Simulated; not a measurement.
# Sc(0001) + 2 layers Mg(0001) / 4.0 Å vacuum / Sc(0001): current against voltage, part 2 of 2

Wanted: I(V), the biased transmission and the potential profile of Sc(0001) + 2 layers Mg(0001) / 4.0 Å vacuum / Sc(0001).

unnamed code; plane-wave DFT, PBE, PAW files; density and current solved under bias between two reservoirs (Landauer), atoms on ideal sites; PAW set soft_1.

So far: The structure; Current against voltage.

## Step 2: Current against voltage (continued)

Valence density in the ca plane at fractional y = 0.333, with atoms of Sc and Mg within 0.2 Å of it. It is the smooth field of the valence electrons, not physical close to the nuclei.

Values in units of 1e0 e/Å³, 5 rows by 16 columns, each cell a mean:
```
0.2 2.1 0.4 0.1 0.1 0.1 1.6 1.0 0.1 0.1 0.1 1.3 0.7 0.0 0.1 1.5
0.5 6.6 1.3 0.1 0.1 0.2 4.9 3.2 0.1 0.1 0.1 9.6 5.0 0.0 0.1 4.8
0.2 2.2 0.5 0.1 0.1 0.1 1.7 1.1 0.1 0.1 0.1 1.4 0.7 0.0 0.1 1.7
0.1 0.2 0.1 0.2 0.3 0.1 0.1 0.1 0.1 0.1 0.1 0.1 0.1 0.0 0.0 0.1
0.1 0.1 0.1 0.2 0.3 0.1 0.1 0.1 0.1 0.1 0.1 0.1 0.1 0.0 0.0 0.1
```
Columns run along c (16.0 Å, from fractional 0.34 to 0.57 of the cell), rows up along a (3.3 Å). Atoms in or near the plane, at fractional coordinates: Sc at (0.36, 0.67), Sc at (0.44, 0.67), Mg at (0.51, 0.67), Sc at (0.56, 0.67).

ELF in the ca plane at fractional y = 0.333, with atoms of Sc and Mg within 0.2 Å of it. It is the smooth field of the valence electrons, not physical close to the nuclei.

Values, 5 rows by 16 columns, each cell a mean:
```
0.23 0.51 0.25 0.37 0.32 0.28 0.42 0.34 0.36 0.45 0.51 0.17 0.15 0.37 0.15 0.44
0.32 0.40 0.39 0.60 0.71 0.33 0.45 0.46 0.28 0.56 0.46 0.22 0.20 0.32 0.14 0.47
0.23 0.52 0.25 0.38 0.33 0.28 0.44 0.35 0.36 0.45 0.51 0.18 0.15 0.37 0.15 0.45
0.36 0.18 0.34 0.18 0.16 0.33 0.24 0.26 0.46 0.13 0.44 0.47 0.43 0.38 0.31 0.18
0.38 0.18 0.35 0.17 0.15 0.33 0.24 0.27 0.46 0.11 0.43 0.49 0.44 0.38 0.32 0.18
```
Columns run along c (16.0 Å, from fractional 0.34 to 0.57 of the cell), rows up along a (3.3 Å). Atoms in or near the plane, at fractional coordinates: Sc at (0.36, 0.67), Sc at (0.44, 0.67), Mg at (0.51, 0.67), Sc at (0.56, 0.67).

The biased cycles converged, and the potential of a lead differs from one period to the next by at most 86 meV, more than the few hundredths of an eV wanted.

By hand: at 1 V the transmission averages 0.115 per spin between −V/2 and V/2, so I ≈ G0 T V = 7.748×10⁻⁵ S × 0.115 × 1 V = 8.9e-6 A, against 9.2e-6 A from the program's sum.

## Step 3: Slope of the curve

This step: plane-wave DFT, PBE, PAW files; density and current solved under bias between two reservoirs (Landauer), differences of the sweep; PAW set soft_1.

Table of dI/dV by differences by bias:

| bias (V) | dI/dV by differences (G0 a cell) |
| --- | --- |
| -0.750 | 0.0843 |
| -0.250 | 0.165 |
| 0.250 | 0.126 |
| 0.750 | 0.111 |

Rectification, by row:

| \|V\| (V) | I(+V) / \|I(-V)\| |
| --- | --- |
| 0.5 | 0.7628 |
| 1 | 0.9515 |

## Step 4: The same junction, with changed settings

The same run once more with an input made wrong on purpose.

This step: plane-wave DFT, PBE, PAW files; density and current solved under bias between two reservoirs (Landauer), atoms on ideal sites; changed: output.current_voltage.de = 0.2.

input.yaml

```yaml
crystal:
  lattice:
    - [3.3088, 0.0, 0.0]
    - [-1.6544, 2.865504856, 0.0]
    - [0.0, 0.0, 70.4051901962]
  atoms:
    - { symbol: Sc, position: [0.3333333333, 0.6666666667, 0.0994244882] }
    - { symbol: Sc, position: [0.6666666667, 0.3333333333, 0.1368365027] }
    - { symbol: Sc, position: [0.3333333333, 0.6666666667, 0.1742485173] }
    - { symbol: Sc, position: [0.6666666667, 0.3333333333, 0.2116605318] }
    - { symbol: Sc, position: [0.3333333333, 0.6666666667, 0.2490725464] }
    - { symbol: Sc, position: [0.6666666667, 0.3333333333, 0.2864845609] }
    - { symbol: Sc, position: [0.3333333333, 0.6666666667, 0.3238965755] }
    - { symbol: Sc, position: [0.6666666667, 0.3333333333, 0.36130859] }
    - { symbol: Sc, position: [0.3333333333, 0.6666666667, 0.3987206046] }
    - { symbol: Sc, position: [0.6666666667, 0.3333333333, 0.4361326191] }
    - { symbol: Mg, position: [0.3333333333, 0.6666666667, 0.4722435468] }
    - { symbol: Mg, position: [0.6666666667, 0.3333333333, 0.5070533876] }
    - { symbol: Sc, position: [0.6666666667, 0.3333333333, 0.5638673809] }
    - { symbol: Sc, position: [0.3333333333, 0.6666666667, 0.6012793954] }
    - { symbol: Sc, position: [0.6666666667, 0.3333333333, 0.63869141] }
    - { symbol: Sc, position: [0.3333333333, 0.6666666667, 0.6761034245] }
    - { symbol: Sc, position: [0.6666666667, 0.3333333333, 0.7135154391] }
    - { symbol: Sc, position: [0.3333333333, 0.6666666667, 0.7509274536] }
    - { symbol: Sc, position: [0.6666666667, 0.3333333333, 0.7883394682] }
    - { symbol: Sc, position: [0.3333333333, 0.6666666667, 0.8257514827] }
    - { symbol: Sc, position: [0.6666666667, 0.3333333333, 0.8631634973] }
    - { symbol: Sc, position: [0.3333333333, 0.6666666667, 0.9005755118] }
kpoints:
  mp_grid: { grid: [7, 7, 1] }
hamiltonian:
  xc: pbe
  pseudopotentials: { kind: paw, paw: { folder: soft_1 } }
scf:
  occupations: { method: fermi_dirac, width: 0.1 }
  max_iter: 80
output:
  current_voltage:
    leads: [[4, 6], [16, 18]]
    bias: [0.5, -0.5, 1.0, -1.0]
    kmesh: [14, 14]
    de: 0.2
    electrode_ends: [11, 12]
  write_potential: true
  write_density: true
  volumetric_format: npy
```

The run is started by

```console
> dft run input.yaml --threads 4 --pin off --max-ram 15360MiB --backend cpu --events-out ev --progress --plain --runs-dir out
```

Numbers of over 12 decimals in the logs are rounded to 6 here.

The log of the run:

```text
Error: inconsistent input (output.current_voltage.de, output.current_voltage.temperature): de is over the widest step at this temperature, 0.0387 eV: lower de, or raise temperature
```

Elapsed: 0.05 s, on 4 threads of Arm Neoverse V1, shared host; peak memory 0.062 GiB.

The program refused the input before any cycle.

The program's message: “Error: inconsistent input (output.current_voltage.de, output.current_voltage.temperature): de is over the widest step at this temperature, 0.0387 eV: lower de, or raise temperature”

The change that led to it: output.current_voltage.de = 0.2.

## Step 5: Outcome

```
conductance at 0 V        : 2.6e14 S/m²
current density at -1 V   : -1.02e14 A/m²
current density at -0.5 V : -6.73e13 A/m²
current density at 0.5 V  : 5.13e13 A/m²
current density at 1 V    : 9.68e13 A/m²
voltage drop at 1 V       : 0.870 V
```

In words: The junction passes 9.7e13 A/m² at 1 V and has a conductance of 2.6e14 S/m² at 0 V. With 0.32 G0 per surface cell the junction lies between tunnelling and contact. 87.0 % of the bias falls between the cuts in the two leads at 1 V, the rest at the reservoirs. From 0.5 to 1 V in size, I/V changes by a factor of 0.94 on the positive branch (near linear) and 0.76 on the negative one (sublinear). The conductance at 0 V is 2.5 times I/V at 0.5 V: the 0 V transmission averaged over ±0.25 eV is 0.31; the step from there to 0.13 is the change of the transmission under bias. At ±1 V the two directions differ by 5.1 % (5.6 % on the half mesh), too little to show a rectification. The leads' potential fails to repeat by up to 86 meV, more than the few hundredths of an eV wanted. On every other k-point the current differs by up to 22 % (at 0.5 V), so the mesh isn't converged. Mg(0001) is stretched by 3.1 % in plane to fit Sc(0001), at its own atomic volume.

[Logs are printed without paths, hosts, clocks, repeated set-up lines and the standing remarks that a program may print on its own settings, such as how far it seeks lower states.]

[Hosts, paths, dates, database ids (printed as entryN), source tags and the programs' standing remarks are cut or masked in the printed files.]
